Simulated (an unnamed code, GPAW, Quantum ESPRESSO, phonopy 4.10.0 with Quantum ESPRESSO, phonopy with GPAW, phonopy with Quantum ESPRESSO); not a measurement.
## NaAl (Pm-3m): frozen phonons in the unit cell

Wanted: relaxed cell and Γ modes of NaAl (Pm-3m), from more than one program.

Calculated with the unnamed code; DFT PBEsol, scalar-relativistic, plane waves, PAW (first level).

Most raw output is cut from this account.

The structure was built from a prototype and need not be the compound's stable phase.

### 1. The structure

The structure is cubic, space group Pm-3m (No. 221). The conventional cell has a = 3.704 Å, b = 3.704 Å, c = 3.704 Å, α = 90.00°, β = 90.00°, γ = 90.00°. Nearest to Al lie 8 Na at 3.21 Å. Nearest to Na lie 8 Al at 3.21 Å. Farther neighbours are not listed.

### 2. A probe with smearing

A cheap run with smearing and empty bands tells whether the crystal has a gap, which sets the smearing width and the k meshes later on.

The input, input.yaml:

```yaml
crystal:
  lattice:
    - [3.70418324, 0.0, 0.0]
    - [0.0, 3.70418324, 0.0]
    - [0.0, 0.0, 3.70418324]
  atoms:
    - { symbol: Al, position: [0.0, 0.0, 0.0] }
    - { symbol: Na, position: [0.5, 0.5, 0.5] }
kpoints:
  mp_grid: { grid: [6, 6, 6] }
hamiltonian:
  xc: pbesol
scf:
  occupations: { method: gaussian, width: 0.1 }
output:
  forces: true
  stress: true
  eigenvalues: true
```

Launch:

```sh
> dft run input.yaml --threads 2 --pin off --max-ram 5120MiB --backend cpu --events-out ev --progress --plain --runs-dir out
```

It took 0.53 s on 2 threads of Arm Neoverse V1, shared host; peak memory 0.26 GiB.

Numbers from this step:

```
pressure          : -2.374 GPa
volume per atom   : 25.41 Å³
gap on the k-mesh : 0 eV
```

No gap opens on this mesh, so smearing is kept; the start stands at -2.4 GPa.

### 3. Relaxing the cell and atoms

Harmonic phonons need atoms free of forces, and the cell at zero pressure is wanted, so the reference level first brings cell and atoms to rest.

input.yaml, as its differences from that of step 2:

```diff
@@ -9,3 +9,3 @@
 kpoints:
-  mp_grid: { grid: [6, 6, 6] }
+  mp_grid: { grid: [10, 10, 10] }
 hamiltonian:
@@ -18 +18,6 @@
   eigenvalues: true
+relax:
+  adjacent_minimum: "off"
+  f_tol: 0.005
+  max_steps: 80
+  cell: { stress_tol: 0.05 }
```

It took 4.8 s on 2 threads; peak memory 0.31 GiB; 9.1 s of CPU time.

The steps of the relaxation:

```tsv
step	energy less that of the first step (eV)	largest force component (eV/Å)	pressure (GPa)	volume (Å³)
1	0.0000	0.0000	-2.36	50.82
2	-0.0323	0.0000	-1.38	48.11
3	-0.0444	0.0000	0.36	44.77
4	-0.0450	0.0000	-0.04	45.42
5*	-0.0447	0.0000	-0.04	45.42
```

Relaxation steps marked * repeat the geometry before them on a plane-wave basis chosen anew for their cell, so energy and pressure can jump there.

Forces are held to the 48 operations that the run works with; a distortion that breaks them can't arise in this run.

```tsv
conventional cell, symmetrised	before	after	change
a (Å)	3.704	3.568	-3.7 %
b (Å)	3.704	3.568	-3.7 %
c (Å)	3.704	3.568	-3.7 %
volume (Å³/atom)	25.41	22.71	-10.6 %
```

The relaxed structure:

```xyz
2
Lattice="3.5678 0.0000 0.0000 0.0000 3.5678 0.0000 0.0000 0.0000 3.5678" Properties=species:S:1:pos:R:3 pbc="T T T"
Al    0.0000    0.0000    0.0000
Na    1.7839    1.7839    1.7839
```

Numbers from this step:

```yaml
pressure: -0.04057 GPa
volume_per_atom: 22.71 Å³
```

### 4. Relaxing the cell and atoms

The search is taken up again from its last cell.

input.yaml, the sections that differ from step 3:

```yaml
crystal:
  lattice:
    - [3.5678296391, 0.0, 0.0]
    - [0.0, 3.5678296391, 0.0]
    - [0.0, 0.0, 3.5678296391]
  atoms:
    - { symbol: Al, position: [0.0, 0.0, 0.0] }
    - { symbol: Na, position: [0.5, 0.5, 0.5] }
output:
  forces: true
  stress: true
  eigenvalues: true
  write_density: true
  write_potential: true
  elf: true
  volumetric_format: npy
# kpoints, hamiltonian, scf, relax: as in step 3
```

Wall time 1.9 s (2 threads); peak memory 0.3 GiB.

Little changed from the start: no atom moved by 0.005 Å and no cell edge by 0.1 %.

Numbers from this step:

- pressure: -0.04058 GPa

### 5. Tight relaxation

Linear response wants forces and stress near zero, so the relaxation is tightened. Mesh or smearing change with it, which can move the cell a little.

input.yaml, the sections that differ from step 4:

```yaml
scf:
  occupations: { method: methfessel_paxton, width: 0.15 }
output:
  forces: true
  stress: true
  eigenvalues: true
relax:
  adjacent_minimum: "off"
  f_tol: 0.001
  max_steps: 60
  cell: { stress_tol: 0.01 }
# crystal, kpoints, hamiltonian: as in step 4
```

Run time: 3.2 s. Hardware: 2 threads; peak memory 0.3 GiB; 6.1 s of CPU time.

Little changed from the start: no atom moved by 0.005 Å and no cell edge by 0.1 %.

Worked out from the results:

```
pressure        : -1.11e-4 GPa
volume per atom : 22.66 Å³
```

The pressure is down to 1.1e-4 GPa, small enough for phonons.

### 6. Reference phonons by linear response

Linear response needs no supercell and no finite shift, so it serves as the reference.

The input, input.yaml:

```yaml
crystal:
  lattice:
    - [3.5654785339, 0.0, 0.0]
    - [0.0, 3.5654785339, 0.0]
    - [0.0, 0.0, 3.5654785339]
  atoms:
    - { symbol: Al, position: [0.0, 0.0, 0.0] }
    - { symbol: Na, position: [0.5, 0.5, 0.5] }
kpoints:
  mp_grid: { grid: [10, 10, 10] }
hamiltonian:
  xc: pbesol
scf:
  occupations: { method: fermi_dirac, width: 0.1 }
output:
  eigenvalues: true
phonons:
  method: dfpt
```

Run time: 5.7 s. Hardware: 2 threads; peak memory 0.43 GiB; 11 s of CPU time.

Worked out from the results:

```
sum-rule residual before enforcement             : 1.27e-4 eV/Å²
highest optical zone-centre mode (no LO-TO term) : 225.7 cm⁻¹
lowest optical zone-centre mode                  : 225.7 cm⁻¹
```

No LO-TO term; unit eigenvectors of the mass-weighted matrix. The modes at Γ (shares of kinetic energy by element, %):

```tsv
mode	frequency (cm⁻¹)	symmetry	Al %	Na %
1	0.0	T1u	54	46
2	0.0	T1u	54	46
3	0.0	T1u	54	46
4	225.7	T1u	46	54
5	225.7	T1u	46	54
6	225.7	T1u	46	54
```

Displacements in mode 5 (225.7 cm⁻¹), the largest set to 1:
```
Al1  0.00  0.00 -0.85
Na2  0.00  0.00  1.00
```

The lowest optical mode at Γ lies at 226 cm⁻¹.

### 7. Relaxing the cell, Quantum ESPRESSO PBEsol

A level has its own equilibrium cell, which is sought here. Plane waves with GBRV ultrasoft potentials: the basis doesn't move with the atoms and converges with the cutoff.

This step: DFT PBEsol, plane waves, GBRV ultrasoft pseudopotentials (Quantum ESPRESSO 7.5).

The input, relax.py:

```python
import os
import numpy as np
from ase.io import read, write
from ase.calculators.espresso import Espresso, EspressoProfile
from ase.constraints import FixSymmetry
from ase.optimize import BFGS
from ase.filters import FrechetCellFilter

def calculator(label):
    return Espresso(profile=EspressoProfile(command='mpirun -n 2 pw.x -nk 2', pseudo_dir=os.path.abspath('pseudo')), directory=label,
                    pseudopotentials={'Al': 'Al.upf', 'Na': 'Na.upf'}, kpts=(10, 10, 10),
                    input_data=dict(ecutwfc=45.0, ecutrho=270.0, occupations='smearing', smearing='fd', degauss=0.00735, conv_thr=1e-10,
                                    mixing_beta=0.7, electron_maxstep=200, tprnfor=True, tstress=True))

atoms = read('POSCAR')
atoms.set_constraint(FixSymmetry(atoms, symprec=1e-3))
atoms.calc = calculator('relax')
opt = BFGS(FrechetCellFilter(atoms), trajectory='relax.traj')
if not opt.run(fmax=0.002, steps=80):
    raise RuntimeError('relaxation not converged')
print('cell', atoms.cell.cellpar().round(4), 'volume per atom', round(atoms.get_volume() / len(atoms), 4))
```

The input, POSCAR:

```
Al Na
 1.0000000000000000
     3.5654785339050918    0.0000000000000000    0.0000000000000000
     0.0000000000000000    3.5654785339050918    0.0000000000000000
     0.0000000000000000    0.0000000000000000    3.5654785339050918
 Al  Na 
   1   1
Direct
  0.0000000000000000 -0.0000000000000000 -0.0000000000000000
  0.5000000000000000  0.5000000000000000  0.5000000000000000
```

Launch:

```sh
> python relax.py
```

Little changed from the start: no atom moved by 0.005 Å and no cell edge by 0.1 %.

Worked out from the results:

```
volume per atom : 22.70 Å³
```

Its volume is 0.2 % above that of the first level.

### 8. Displaced cells, Quantum ESPRESSO PBEsol (own cell)

At the zone centre all cells move alike, so single atoms of the unit cell are moved, by 0.02 Å along the few directions that symmetry leaves unlike.

The input, forces.py:

```python
import os
import numpy as np
from ase.io import read, write
from ase.calculators.espresso import Espresso, EspressoProfile
from glob import glob

def calculator(label):
    return Espresso(profile=EspressoProfile(command='mpirun -n 2 pw.x -nk 2', pseudo_dir=os.path.abspath('pseudo')), directory=label,
                    pseudopotentials={'Al': 'Al.upf', 'Na': 'Na.upf'}, kpts=(10, 10, 10),
                    input_data=dict(ecutwfc=45.0, ecutrho=270.0, occupations='smearing', smearing='fd', degauss=0.00735, conv_thr=1e-10,
                                    mixing_beta=0.7, electron_maxstep=200, tprnfor=True, tstress=False))

forces = []
for name in sorted(glob('POSCAR-*')):
    atoms = read(name, format='vasp')
    atoms.calc = calculator(name.replace('POSCAR', 'disp'))
    forces.append(atoms.get_forces())
    print(name, 'energy', round(atoms.get_potential_energy(), 6), 'eV  largest force', round(float(abs(forces[-1]).max()), 5), 'eV/A', flush=True)
np.save('forces.npy', np.array(forces))
```

The input, POSCAR:

```
Al Na
 1.0000000000000000
     3.5675942000000007    0.0000000000000000    0.0000000000000000
     0.0000000000000000    3.5675942000000007    0.0000000000000000
     0.0000000000000000    0.0000000000000000    3.5675942000000007
 Al  Na 
   1   1
Direct
  0.0000000000000000  0.0000000000000000  0.0000000000000000
  0.5000000000000000  0.5000000000000000  0.5000000000000000
```

The input, displace.py:

```python
import phonopy
from phonopy.interface.calculator import read_crystal_structure, write_supercells_with_displacements

cell, info = read_crystal_structure('POSCAR', interface_mode='vasp')
ph = phonopy.Phonopy(cell, supercell_matrix=[1, 1, 1], primitive_matrix='P')
ph.generate_displacements(distance=0.02)
write_supercells_with_displacements('vasp', ph.supercell, ph.supercells_with_displacements)
ph.save('phonopy_disp.yaml')
print(len(ph.supercells_with_displacements), 'displaced supercells of', len(ph.supercell), 'atoms')
```

Launch:

```sh
> python displace.py
> python forces.py
```

The largest force component is 0.046 eV/Å.

### 9. Force constants by phonopy, Quantum ESPRESSO PBEsol (own cell)

Forces over shifts give the constants, symmetry fills in the rest, and the drift of the forces is removed so that the acoustic modes vanish at Γ.

The input, phonons.py:

```python
import numpy as np
import phonopy

ph = phonopy.load('phonopy_disp.yaml', produce_fc=False, is_nac=False)
f = np.load('forces.npy')
ph.forces = f - f.mean(axis=1, keepdims=True)
ph.produce_force_constants()
ph.symmetrize_force_constants()
ph.run_qpoints([[0, 0, 0]])
print('THz', np.round(ph.qpoints.frequencies[0], 3))
ph.set_irreps([0, 0, 0], degeneracy_tolerance=0.05)
ph.show_irreps()
```

Launch:

```sh
> python phonons.py
```

Worked out from the results:

- highest optical zone-centre mode (no LO-TO term): 225.2 cm⁻¹
- lowest optical zone-centre mode: 225.2 cm⁻¹

No LO-TO term; unit eigenvectors of the mass-weighted matrix. The modes at Γ (shares of kinetic energy by element, %):

```tsv
mode	frequency (cm⁻¹)	symmetry	Al %	Na %
1	0.0	T1u	54	46
2	0.0	T1u	54	46
3	0.0	T1u	54	46
4	225.2	T1u	46	54
5	225.2	T1u	46	54
6	225.2	T1u	46	54
```

The highest optical mode goes from 225.7 cm⁻¹ in the first level to 225.2 cm⁻¹, in a cell 0.2 % larger.

### 10. The two compared: unnamed-code PBEsol and Quantum ESPRESSO PBEsol GBRV ultrasoft 45 (own cell)

Modes are matched by rank at each shared wavevector, so modes of unlike symmetry can be paired where their order differs.

Numbers from this step:

* root-mean-square difference: 0.41 cm⁻¹
* largest difference: 0.41 cm⁻¹

Mode numbers are those of the first run; the acoustic modes at Γ are left out. Frequencies side by side, by row:

```tsv
q (reciprocal lattice)	mode	unnamed-code PBEsol (cm⁻¹)	Quantum ESPRESSO PBEsol GBRV ultrasoft 45 (own cell) (cm⁻¹)
0 0 0	4	225.7	225.2
0 0 0	5	225.7	225.2
0 0 0	6	225.7	225.2
```

The largest difference on the solved modes is 0.41 cm⁻¹, 0.18 % of the first level's highest frequency.

### 11. All levels side by side

Results are set side by side.

Optical modes at the zone centre, no LO-TO term. Levels:

```tsv
level	volume (Å³/atom)	highest (cm⁻¹)	median (cm⁻¹)	lowest optical (cm⁻¹)	imaginary modes	CPU time (s)
unnamed-code PBEsol	22.66	225.7	225.7	225.7	0	11.1
Quantum ESPRESSO PBEsol GBRV ultrasoft 45 (own cell)	22.7	225.2	225.2	225.2	0	-
```

The highest mode spans 225.2 to 225.7 cm⁻¹ over the rows.

### 12. Results

```yaml
space_group_after_relaxation: Pm-3m
volume_per_atom: 22.7 Å³
highest_and_lowest_optical_mode_dft_pbesol: 226 and 226 cm⁻¹
highest_and_lowest_optical_mode_quantum_espresso_pbesol_gbrv_ultrasoft_45_own_cell: 225 and 225 cm⁻¹
highest_optical_zone_centre_mode_no_lo_to_term_first_level: 225.7 cm⁻¹
```

In words: With unnamed-code PBEsol the optical modes of NaAl at the zone centre lie at 226 cm⁻¹, so it is stable at Γ. Each in its own relaxed cell, Quantum ESPRESSO PBEsol GBRV ultrasoft 45 misses unnamed-code PBEsol by 0.18 % of its highest frequency (root mean square). Where modes are paired by rank, a crossing of modes can hide larger changes than these shares show. Run on this crystal but set aside and not shown: GPAW LDA (its cell was relaxed at a cutoff where Pulay stress shrinks it; it missed the first level by 1.7 % in the root mean square); CP2K PBEsol DZVP-MOLOPT-SR-GTH (Gaussian sets with semicore s-block shells gave wrong forces in tests; it missed the first level by 109 % in the root mean square). No row of the table has an imaginary mode at the zone centre; other wavevectors were not solved. These are harmonic frequencies at zero temperature: anharmonic shifts and linewidths and thermal expansion are left out. In a metal the frequencies hang on the k mesh and the smearing, most of all near Kohn anomalies. The structure is a hypothetical one, built on a prototype.

[Host names and launcher messages were left out of these logs when they were recorded.]

[Logs are printed without paths, hosts, clocks, repeated set-up lines and the standing remarks that a program may print on its own settings, such as how far it seeks lower states.]

[Hosts, paths, dates, database ids (printed as entryN), source tags and the programs' standing remarks are cut or masked in the printed files.]
